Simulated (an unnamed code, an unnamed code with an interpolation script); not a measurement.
# G0W0 band structure of Tl2SnCl6 (Fm-3m)

Aim: the G0W0 bands of Tl2SnCl6 (Fm-3m) along the symmetry lines, with the gap off the mesh.

Calculated with the unnamed code; LDA, Wannier functions and G0W0, plane waves, PAW.

The database entry behind the starting cell is an old determination (1935), so it need not match the best structure at ambient conditions.

### 1. The structure

It takes space group Fm-3m (No. 225, cubic). Conventional cell: a = 9.970 Å, b = 9.970 Å, c = 9.970 Å, α = 90.00°, β = 90.00°, γ = 90.00°. Nearest to Tl lie 12 Cl at 3.53 Å. Sn has 6 Cl at 2.39 Å nearest. Cl has 1 Sn at 2.39 Å nearest. Farther neighbours and most contacts between anions are not listed.

The cell and positions come from the Crystallography Open Database and are kept as given unless a step says otherwise. Spin-orbit coupling is left out unless a step names it.

### 2. LDA bands

The cheap functional maps the bands first; the places of the edges decide which points the dearer methods must see.

This step: DFT, LDA, plane waves, PAW; PAW set soft_1.

Contents of input.yaml:

```yaml
crystal:
  lattice:
    - [0.0, 4.985, 4.985]
    - [4.985, 0.0, 4.985]
    - [4.985, 4.985, 0.0]
  atoms:
    - { symbol: Tl, position: [0.25, 0.25, 0.25] }
    - { symbol: Tl, position: [0.75, 0.75, 0.75] }
    - { symbol: Sn, position: [0.0, 0.0, 0.0] }
    - { symbol: Cl, position: [0.76, 0.24, 0.24] }
    - { symbol: Cl, position: [0.24, 0.76, 0.24] }
    - { symbol: Cl, position: [0.24, 0.76, 0.76] }
    - { symbol: Cl, position: [0.76, 0.24, 0.76] }
    - { symbol: Cl, position: [0.24, 0.24, 0.76] }
    - { symbol: Cl, position: [0.76, 0.76, 0.24] }
kpoints:
  mp_grid: { grid: [4, 4, 4] }
  band_path:
    path:
      - [[0.0, 0.0, 0.0], [0.5, 0.0, 0.5], [0.625, 0.25, 0.625]]
      - [[0.375, 0.375, 0.75], [0.0, 0.0, 0.0], [0.5, 0.5, 0.5], [0.5, 0.25, 0.75], [0.5, 0.0, 0.5]]
    npoints: 10
hamiltonian:
  xc: lda
  pseudopotentials: { kind: paw, paw: { folder: soft_1 }, xc_functional: pbe }
scf:
  occupations: { method: fermi_dirac, width: 0.02 }
  n_extra_bands: 131
output:
  eigenvalues: true
  forces: true
  stress: true
  fatbands: true
  write_density: true
  write_potential: true
  elf: true
  volumetric_format: npy
```

Command:

```console
$ dft run input.yaml --threads 2 --pin off --max-ram 92160MiB --backend cuda --events-out ev --progress --plain --runs-dir out --devices 1 --max-vram 13GiB
```

Numbers of over 12 decimals in the logs are rounded to 6 here.

The program printed:

```text
scf.n_extra_bands = 131 over 41 filled bands (N_el = 82.0): the run solves 172 bands
GPUs: using 1 of 1 available (devices: 1).
Engine: dft, x86_64-unknown-linux-gnu
Pseudopotentials: kind: paw
Pseudopotential: Tl, paw, valence charge 13, recommended cutoff 420 eV (normal), soft_1/Tl.paw
Pseudopotential: Sn, paw, valence charge 14, recommended cutoff 420 eV (normal), soft_1/Sn.paw
Pseudopotential: Cl, paw, valence charge 7, recommended cutoff 420 eV (normal), soft_1/Cl.paw
Functional definition: SPW92
  exchange = slater_x
  correlation = pw_c
device memory: the entry about to start is reckoned to put 4.8 GiB on a device that reports 53.7 GiB free (of which the cap on the GPU budget leaves the run 13.0 GiB)
GPU FFT provider: cuFFT
GPU libraries: cuBLAS 13.8.2, cuFFT 12.4.0, cuSOLVER 12.3.4
Crystal: 9 atoms, lattice volume = 247.757 Å³
Basis set: ecut = 420 eV, 4909 PW (Γ)
Bands: 172, of which v1, the nominal top of the filled ones, is band 41 counted from 1 (40 counted from 0)
Symmetry: 48 space group operations
Space group: Fm-3m (ITA 225), of the structure as read, at distance tolerance 6.3e-5 Å
k-points: 8 of 64
Non-local potential: Tl, projectors of the file, l = 0: 2, l = 1: 2, l = 2: 2, l = 3: 1
Non-local potential: Sn, projectors of the file, l = 0: 2, l = 1: 2, l = 2: 2, l = 3: 1
Non-local potential: Cl, projectors of the file, l = 0: 2, l = 1: 2, l = 2: 1
PAW form: soft (Blöchl's): semilocal exchange-correlation on the pseudo side does not see the compensation charge
PAW frozen core: Tl, regenerated for the run's functional, and the local potential with it (the file was generated under x = pbe(κ = 0.804, μ = 0.219515), c = pbe(β = 0.066725))
PAW frozen core: Sn, regenerated for the run's functional, and the local potential with it (the file was generated under x = pbe(κ = 0.804, μ = 0.219515), c = pbe(β = 0.066725))
PAW frozen core: Cl, regenerated for the run's functional, and the local potential with it (the file was generated under x = pbe(κ = 0.804, μ = 0.219515), c = pbe(β = 0.066725))
PAW one-centre angular grid: Tl, 590 points (default); XC on 64 Gauss nodes
PAW one-centre angular grid: Sn, 590 points (default); XC on 64 Gauss nodes
PAW one-centre angular grid: Cl, 110 points (default); XC on 64 Gauss nodes
Initial density: superposition of atomic densities (chi_scale 0.1, normalization cell, long waves kept (reshape's long-wave potential 0.07 eV rms))
Initial wavefunctions: pseudopotential atomic-orbital guess
GPU buffer pool allocated for 110592 grid points (all kernels)
GPU transforms: local potential and band sums: pruned to the plane-wave sphere, on 48×48×48
Functional: x = slater, c = lda
SCF iter   1: F=—  HF=-34451.950135 eV  |F-HF|=—  |Δ(HF+E_count)|=         —  Δρ=4.00e-2  dr2=7.40e0  ethr=3.10e-3  ⟨swp⟩=5.1  Hψ=6174  notcnv=0  defer=767
preconditioner: auto → Resta (q_TF=auto, 2.269 Å⁻¹)  ε∞=1.5  [insulator: Δε(μ)=2.570 eV  Ē_g=27.632 eV  σ=0.020 eV  W_gap=1.00  n_scr=58 (ndim 8)  ℏωp=20.0 eV  f_vac=0.009  D(μ)=0.00/eV (n_scr^D=0)  ε∞_Penn≈1.5]
SCF iter   2: F=—  HF=-34449.217790 eV  |F-HF|=—  |Δ(HF+E_count)|=    2.73e0  Δρ=1.31e-2  dr2=7.88e-1  ethr=3.10e-3  ⟨swp⟩=2.0  Hψ=1880  notcnv=0  defer=982
SCF iter   3: F=—  HF=-34448.892197 eV  |F-HF|=—  |Δ(HF+E_count)|=   3.26e-1  Δρ=4.47e-3  dr2=7.09e-2  ethr=9.61e-4  ⟨swp⟩=1.0  Hψ=1584  notcnv=0  defer=991
SCF iter   4: F=—  HF=-34448.859767 eV  |F-HF|=—  |Δ(HF+E_count)|=   3.24e-2  Δρ=7.90e-4  dr2=3.84e-3  ethr=8.64e-5  ⟨swp⟩=2.1  Hψ=587  notcnv=0  defer=991
SCF iter   5: F=—  HF=-34448.858585 eV  |F-HF|=—  |Δ(HF+E_count)|=   1.18e-3  Δρ=2.33e-4  dr2=1.02e-4  ethr=4.68e-6  ⟨swp⟩=1.4  Hψ=1466  notcnv=0  defer=990
SCF iter   6: F=—  HF=-34448.858558 eV  |F-HF|=—  |Δ(HF+E_count)|=   2.66e-5  Δρ=3.20e-5  dr2=2.46e-6  ethr=1.24e-7  ⟨swp⟩=2.0  Hψ=545  notcnv=0  defer=990
SCF iter   7: F=—  HF=-34448.858772 eV  |F-HF|=—  |Δ(HF+E_count)|=   2.13e-4  Δρ=7.02e-6  dr2=8.14e-8  ethr=1.22e-10  ⟨swp⟩=26.0  Hψ=16496  notcnv=0
SCF iter   8: F=-34448.858772 eV  HF=-34448.858772 eV  |F-HF|=3.03e-9  |Δ(HF+E_count)|=   5.68e-9  Δρ=1.32e-6  dr2=3.84e-9  ethr=9.93e-11  ⟨swp⟩=7.9  Hψ=3686  notcnv=0
SCF 1 converged in 8 iterations: F = -34448.858772 eV  dr2 = 3.84e-9
[...]
device memory: the entry about to start is reckoned to put 3.9 GiB on a device that reports 53.6 GiB free (of which the cap on the GPU budget leaves the run 13.0 GiB)
NSCF: frozen V_eff on 62 k-points
SCF converged after 8 iterations
Free energy (F): -34448.858772 eV
Harris-Foulkes:  -34448.858772 eV  (|F-HF|=3.03e-9)
Internal energy: -34448.858772 eV  (E = F + TS)
E sigma→0 (E₀):  -34448.858772 eV
Fermi energy:    4.323175 eV
--- Per-component energies (eV) ---
  E_band       = -368.460268
  E_kinetic    = 1615.257589
  E_local      = -5154.291659  (includes V_loc(G=0)·N_el)
  E_nonlocal   = 987.842361
  E_hartree    = 2020.556305
  E_xc         = -1130.571374
  E_vxc        = -1023.641839  (∫ρ·V_xc dr)
  E_paw        = -27752.082484  (= ΣΔE_a)
  E_vpaw       = -834.737816  (= ΣTr[D̂ρ^β])
  E_aug_tail   = 0.000848  (compensation charges beyond the density's cutoff)
  E_ewald      = -5036.855318
  E_core_change = 1.284960  (= ΣΔE_core)
  E_smearing   = -0.000000  (= −TS)
  E_closure    = 0.000000  (closes the sum)
  Σ components = -34448.858772   (vs F -34448.858772, Δ=0.00e0)
--- Forces (eV/Å), atoms counted from 1 ---
  atom   1  Tl    -0.00000000    -0.00000000     0.00000000
  atom   2  Tl     0.00000000     0.00000000     0.00000000
  atom   3  Sn    -0.00000000     0.00000000     0.00000000
  atom   4  Cl     0.55555886     0.00000000    -0.00000000
  atom   5  Cl    -0.00000000     0.55555886    -0.00000000
  atom   6  Cl    -0.55555886     0.00000000    -0.00000000
  atom   7  Cl    -0.00000000    -0.55555886     0.00000000
  atom   8  Cl    -0.00000000    -0.00000000     0.55555886
  atom   9  Cl    -0.00000000     0.00000000    -0.55555886
  max |Σ_I F_I| component: 7.77e-16 eV/Å
--- Stress (GPa, compression-positive) ---
       -0.507457      -0.000000      -0.000000
        0.000000      -0.507457      -0.000000
       -0.000000      -0.000000      -0.507457
  P = ⅓ Tr σ = -0.5075 GPa (-5.075 kbar)
--- Band table (eV; the first three rows and the last of 8) ---
  k-point 0: bands = [... 37 lower, 2.3293, 2.9623, 2.9623, 2.9623, 5.6297, 9.2191, 9.2191, 9.2191, ... 127 higher]
  k-point 1: bands = [... 37 lower, 2.3357, 2.8167, 2.8167, 2.8486, 6.1171, 8.2500, 8.2803, 8.9990, ... 127 higher]
  k-point 2: bands = [... 37 lower, 2.5114, 2.6807, 2.7009, 2.7009, 6.5961, 7.4071, 7.4568, 8.8089, ... 127 higher]
  k-point 7: bands = [... 37 lower, 2.5932, 2.5932, 2.6579, 2.6579, 6.8246, 7.5532, 7.6774, 8.1377, ... 127 higher]
```

Wall time 13 s (1 × NVIDIA H100 80GB HBM3 (shared by 6 runs) with 2 threads of AMD EPYC 7R13 (Zen 3), shared host); peak memory 1.1 GiB; 22 s of CPU time.

The column dr2 measures how far the density is from self-consistency, as an energy; F and HF (Harris–Foulkes) agree once it is small.

This step gave:

```
pressure             : -0.5075 GPa
filled bands         : 41
gap                  : 2.659 eV
valence top at       : X
conduction bottom at : Γ
least direct gap     : 2.667 eV
```

The gap is indirect, with the least direct gap 0.009 eV higher.

The electronic bands at the labelled points (eV, zero at the top of the highest nominally filled band):

```
    point  band 38  band 39  band 40  band 41  band 42  band 43  band 44  band 45
        Γ    -0.64    -0.01    -0.01    -0.01     2.66     6.25     6.25     6.25
  halfway    -0.52    -0.34    -0.34     0.00     3.30     4.98     5.59     5.67
        X    -0.67    -0.65    -0.15     0.00     3.76     4.13     4.87     5.27
  halfway    -0.62    -0.62    -0.18    -0.04     3.79     4.19     4.93     5.18
        U    -0.56    -0.51    -0.28    -0.14     3.83     4.38     4.97     5.06
jump to K    -0.56    -0.51    -0.28    -0.14     3.83     4.38     4.97     5.06
  halfway    -0.50    -0.27    -0.23    -0.15     3.33     5.11     5.28     5.48
        Γ    -0.64    -0.01    -0.01    -0.01     2.66     6.25     6.25     6.25
  halfway    -0.64    -0.15    -0.15    -0.12     3.15     5.28     5.31     6.03
        L    -0.46    -0.29    -0.27    -0.27     3.63     4.44     4.49     5.84
  halfway    -0.50    -0.42    -0.30    -0.29     3.75     4.57     4.65     5.33
        W    -0.38    -0.38    -0.31    -0.31     3.85     4.58     4.71     5.17
  halfway    -0.62    -0.56    -0.21    -0.09     3.81     4.26     4.98     5.08
        X    -0.67    -0.65    -0.15     0.00     3.76     4.13     4.87     5.27
```

ELF in the ac plane of the conventional cell at fractional y = 0.000, with atoms of Sn and Cl within 0.2 Å of it. It is the smooth field of the valence electrons, not physical close to the nuclei.

Values, 13 rows by 16 columns, each cell a mean:
```
0.10 0.23 0.65 0.72 0.79 0.73 0.17 0.01 0.02 0.08 0.60 0.82 0.70 0.74 0.30 0.12
0.51 0.31 0.22 0.55 0.61 0.25 0.13 0.40 0.44 0.20 0.17 0.55 0.62 0.29 0.23 0.48
0.65 0.76 0.28 0.05 0.04 0.14 0.68 0.82 0.78 0.77 0.27 0.04 0.05 0.15 0.68 0.73
0.70 0.83 0.35 0.02 0.02 0.21 0.76 0.68 0.57 0.82 0.36 0.03 0.02 0.20 0.76 0.77
0.64 0.37 0.10 0.34 0.41 0.17 0.34 0.64 0.67 0.44 0.14 0.35 0.40 0.14 0.27 0.60
0.05 0.05 0.50 0.84 0.80 0.67 0.26 0.18 0.16 0.21 0.56 0.80 0.84 0.64 0.12 0.04
0.00 0.12 0.68 0.75 0.49 0.77 0.34 0.06 0.03 0.24 0.71 0.57 0.65 0.77 0.25 0.01
0.13 0.06 0.39 0.80 0.82 0.58 0.22 0.24 0.24 0.21 0.46 0.79 0.84 0.54 0.08 0.10
0.74 0.52 0.12 0.20 0.26 0.11 0.44 0.73 0.74 0.56 0.15 0.22 0.25 0.09 0.39 0.72
0.61 0.84 0.39 0.02 0.01 0.23 0.79 0.68 0.55 0.84 0.40 0.02 0.01 0.23 0.79 0.72
0.73 0.70 0.21 0.09 0.10 0.11 0.57 0.80 0.81 0.69 0.18 0.08 0.11 0.13 0.59 0.75
0.38 0.24 0.31 0.69 0.74 0.38 0.09 0.25 0.29 0.11 0.24 0.69 0.74 0.42 0.21 0.37
0.05 0.23 0.69 0.65 0.70 0.75 0.22 0.01 0.01 0.10 0.65 0.79 0.58 0.76 0.33 0.09
```
Columns run along a (10.0 Å), rows up along c (10.0 Å), edges of the conventional cell, whose origin can differ from the input's. Atoms in or near the plane, at fractional coordinates: Sn at (0.00, 0.00), Sn at (0.50, 0.50), Cl at (0.24, 0.00), Cl at (0.74, 0.50), Cl at (0.76, 0.00), Cl at (0.26, 0.50), Cl at (0.00, 0.24), Cl at (0.50, 0.74), Cl at (0.50, 0.26), Cl at (0.00, 0.76).

Electrostatic potential energy in the ac plane of the conventional cell at fractional y = 0.000, with atoms of Sn and Cl within 0.2 Å of it. With pseudopotentials it is smooth inside the atoms' cores, unlike the true potential.

Ten even steps from '0' (-37 eV) to '9' (10 eV), each cell a mean:
```
8537610027999999998400047537
3368863369999999999843478742
6789999999999999999999999886
5789999999999889999999999986
0269999999996324899999999840
0059999999982001599999999720
0169999999982000599999999840
5799999999986214799999999985
9999999999998778899999999999
9999998789987546789877899999
9999962126863453477411489999
9999830003743996365000169999
9999840004753785376100279999
9999984347874233688633699999
9999999999988667899999999999
8999999999998657899999999998
2489999999984002699999999963
0159999999972000599999999820
0059999999984001699999999820
1479999999998557999999999862
7889999999999999999999999987
4678987789999999999987899875
5347741148999999999621268634
9636500016999999998300037439
```
Columns run along a (10.0 Å; values clipped at the 3rd and 97th percentile), rows up along c (10.0 Å), edges of the conventional cell, whose origin can differ from the input's. Atoms in or near the plane, at fractional coordinates: Sn at (0.00, 0.00), Sn at (0.50, 0.50), Cl at (0.24, 0.00), Cl at (0.74, 0.50), Cl at (0.76, 0.00), Cl at (0.26, 0.50), Cl at (0.00, 0.24), Cl at (0.50, 0.74), Cl at (0.50, 0.26), Cl at (0.00, 0.76).

### 3. Wannier functions (Cl:3p Tl:6s Tl:6p) on 8×8×8

Localised functions give a small Hamiltonian that interpolates between mesh points at no cost.

This step: maximally localised Wannier functions, LDA, plane waves, PAW; PAW set soft_1.

input.yaml, the sections that differ from step 2:

```yaml
kpoints:
  mp_grid: { grid: [4, 4, 4] }
scf:
  occupations: { method: fixed }
  n_extra_bands: 131
output:
  wannier:
    kmesh: [8, 8, 8]
    projections:
      - { species: Cl, l: p, shell: 3 }
      - { species: Tl, l: s, shell: 6 }
      - { species: Tl, l: p, shell: 6 }
    minimise: true
    write_hr: true
    seedname: w
    conv_tol: 1.0e-06
    max_iter: 20000
    stability_check: false
    disentanglement:
      window: [-1.17, 11.43]
      frozen_window: [-1.17, 8.43]
      conv_tol: 1.0e-08
# crystal, hamiltonian: as in step 2
```

The program printed:

```text
[...]
GPUs: using 1 of 1 available (devices: 1).
[...]
GPU FFT provider: cuFFT
GPU libraries: cuBLAS 13.8.2, cuFFT 12.4.0, cuSOLVER 12.3.4
Crystal: 9 atoms, lattice volume = 247.757 Å³
Basis set: ecut = 420 eV, 4909 PW (Γ)
Bands: 172, of which v1, the nominal top of the filled ones, is band 41 counted from 1 (40 counted from 0)
Symmetry: 48 space group operations
[...]
k-points: 8 of 64
[...]
GPU buffer pool allocated for 110592 grid points (all kernels)
[...]
SCF iter   1: F=—  HF=-34451.950232 eV  |F-HF|=—  |Δ(HF+E_count)|=         —  Δρ=4.00e-2  dr2=7.41e0  ethr=3.10e-3  ⟨swp⟩=4.0  Hψ=4824  notcnv=0  defer=993
[...]
SCF iter   8: F=-34448.858772 eV  HF=-34448.858772 eV  |F-HF|=3.58e-9  |Δ(HF+E_count)|=   8.92e-8  Δρ=1.39e-6  dr2=5.79e-9  ethr=1.22e-10  ⟨swp⟩=20.6  Hψ=15091  notcnv=0
SCF 1 converged in 8 iterations: F = -34448.858772 eV  dr2 = 5.79e-9
[...]
NSCF: frozen V_eff on 8 k-points
the band table was solved once the SCF had ended and its energy, with any forces and stress, was formed, with the checks that follow a solve (4966 applications of the Hamiltonian). They found nothing against the state; the energy, forces and stress were not computed again (output.eigenvalues in the input reference)
[...]
the Wannier pass solved 32 of the 512 points of its mesh, and has the states at the others by symmetry: states obtained by the crystal's operations at points that were solved too leave a residual of 5.23e-13 eV (read by the count's bands and the next), within 5.56e-6 eV
SCF converged after 8 iterations
Free energy (F): -34448.858772 eV
[...]
Internal energy: -34448.858772 eV  (E = F + TS)
E sigma→0 (E₀):  -34448.858772 eV
Fermi energy:    2.970965 eV
[...]
--- Band table (eV; the first three rows and the last of 8) ---
  k-point 0: bands = [... 37 lower, 2.3293, 2.9623, 2.9623, 2.9623, 5.6297, 9.2191, 9.2191, 9.2191, ... 127 higher]
  k-point 1: bands = [... 37 lower, 2.3357, 2.8167, 2.8167, 2.8486, 6.1171, 8.2500, 8.2803, 8.9990, ... 127 higher]
  k-point 2: bands = [... 37 lower, 2.5114, 2.6806, 2.7009, 2.7009, 6.5961, 7.4071, 7.4568, 8.8088, ... 127 higher]
  k-point 7: bands = [... 37 lower, 2.5932, 2.5932, 2.6579, 2.6579, 6.8246, 7.5532, 7.6774, 8.1377, ... 127 higher]
Wannier search: line search 1 of at most 20000: gauge-dependent spread (as the search counts it) 8.8982622 Å², largest recent change 6.2e-1 Å² against conv_tol 1.0e-6 Å², 0 stops escaped
```

Run time: 33 s. Hardware: 1 × NVIDIA H100 80GB HBM3 (shared by 6 runs) with 2 threads; peak memory 2.8 GiB; 45 s of CPU time.

This step gave:

```
gauge-invariant spread     : 52.61 Å²
diagonal spread            : 0.003605 Å²
off-diagonal spread        : 8.397 Å²
total spread               : 61.01 Å²
least projectability       : 0.2329
localisation steps         : 39
disentanglement steps      : 104
r.m.s. interpolation error : 1.50e-4 eV
r.m.s. error near the gap  : 1.76e-4 eV
```

Near the gap the model misses directly solved bands by 0.2 meV r.m.s. and by 4 meV at most in the window tested. This tests the starting bands, not the corrections carried with them.

Wannier functions, by row:

```
function  x (Å)  y (Å)  z (Å)  spread (Å²)  nearest atom  distance (Å)
       1  2.334  4.985  4.985        1.339           Cl4         0.059
       2  1.957  4.985  4.985        2.725           Cl4         0.436
       3  2.334  4.985  4.985        1.339           Cl4         0.059
       4  4.985  2.334  4.985        1.339           Cl5         0.059
       5  4.985  2.334  4.985        1.339           Cl5         0.059
       6  4.985  1.957  4.985        2.725           Cl5         0.436
       7  7.636  4.985  4.985        1.339           Cl6         0.059
       8  8.013  4.985  4.985        2.725           Cl6         0.436
       9  7.636  4.985  4.985        1.339           Cl6         0.059
      10  4.985  7.636  4.985        1.339           Cl7         0.059
      11  4.985  7.636  4.985        1.339           Cl7         0.059
      12  4.985  8.013  4.985        2.725           Cl7         0.436
      13  4.985  4.985  1.957        2.725           Cl8         0.436
      14  4.985  4.985  2.334        1.339           Cl8         0.059
      15  4.985  4.985  2.334        1.339           Cl8         0.059
      16  4.985  4.985  8.013        2.725           Cl9         0.436
      17  4.985  4.985  7.636        1.339           Cl9         0.059
      18  4.985  4.985  7.636        1.339           Cl9         0.059
      19  2.493  2.492  2.492        1.958           Tl1             0
      20  7.477  7.477  7.477        1.958           Tl2             0
      21  2.493  2.493  2.493        4.112           Tl1             0
      22  2.493  2.493  2.493        4.112           Tl1             0
      23  2.492  2.493  2.493        4.112           Tl1             0
      24  7.477  7.478  7.478        4.112           Tl2             0
      25  7.478  7.478  7.478        4.112           Tl2             0
      26  7.477  7.478  7.478        4.112           Tl2             0
```

Frozen up to 5.46 eV; above it the model need not follow the bands. Electronic bands along the path, in eV, zero at the valence-band top:

```
    point  band 38  band 39  band 40  band 41  band 42  band 43  band 44  band 45
        Γ    -0.64    -0.01    -0.01    -0.01     2.66     6.25     6.25     6.25
  halfway    -0.52    -0.34    -0.34     0.00     3.30     4.98     5.59     5.68
        X    -0.67    -0.65    -0.15     0.00     3.76     4.13     4.87     5.27
  halfway    -0.62    -0.62    -0.18    -0.04     3.79     4.19     4.93     5.18
        U    -0.56    -0.51    -0.28    -0.14     3.83     4.38     4.97     5.06
jump to K    -0.56    -0.51    -0.28    -0.14     3.83     4.38     4.97     5.06
  halfway    -0.50    -0.27    -0.23    -0.15     3.33     5.11     5.28     5.48
        Γ    -0.64    -0.01    -0.01    -0.01     2.66     6.25     6.25     6.25
  halfway    -0.64    -0.15    -0.15    -0.12     3.15     5.28     5.31     6.04
        L    -0.46    -0.29    -0.27    -0.27     3.63     4.44     4.49     5.84
  halfway    -0.50    -0.42    -0.30    -0.29     3.75     4.57     4.65     5.33
        W    -0.38    -0.38    -0.31    -0.31     3.85     4.58     4.71     5.17
  halfway    -0.62    -0.56    -0.21    -0.09     3.81     4.26     4.98     5.08
        X    -0.67    -0.65    -0.15     0.00     3.76     4.13     4.87     5.27
```

The same for Kohn-Sham, solved directly:

```
point  band 38  band 39  band 40  band 41  band 42  band 43  band 44  band 45
    Γ    -0.64    -0.01    -0.01    -0.01     2.66     6.25     6.25     6.25
    X    -0.67    -0.65    -0.15     0.00     3.76     4.13     4.87     5.27
    U    -0.56    -0.51    -0.28    -0.14     3.83     4.38     4.97     5.06
    K    -0.56    -0.51    -0.28    -0.14     3.83     4.38     4.97     5.06
    Γ    -0.64    -0.01    -0.01    -0.01     2.66     6.25     6.25     6.25
    L    -0.46    -0.29    -0.27    -0.27     3.63     4.44     4.49     5.84
    W    -0.38    -0.38    -0.31    -0.31     3.85     4.58     4.71     5.17
    X    -0.67    -0.65    -0.15     0.00     3.76     4.13     4.87     5.27
```

(Part 1 of 2 ends here.)

[Paths, hosts, dates, memory and timing lines, banners, echoed tables and standing remarks are left out of the program output.]

[Logs are printed without paths, hosts, clocks, repeated set-up lines and the standing remarks that a program may print on its own settings, such as how far it seeks lower states.]

[Runs of the session that timed out or met a known fault of the program may be left out.]

[Hosts, paths, dates, database ids (printed as entryN), source tags and the programs' standing remarks are cut or masked in the printed files.]
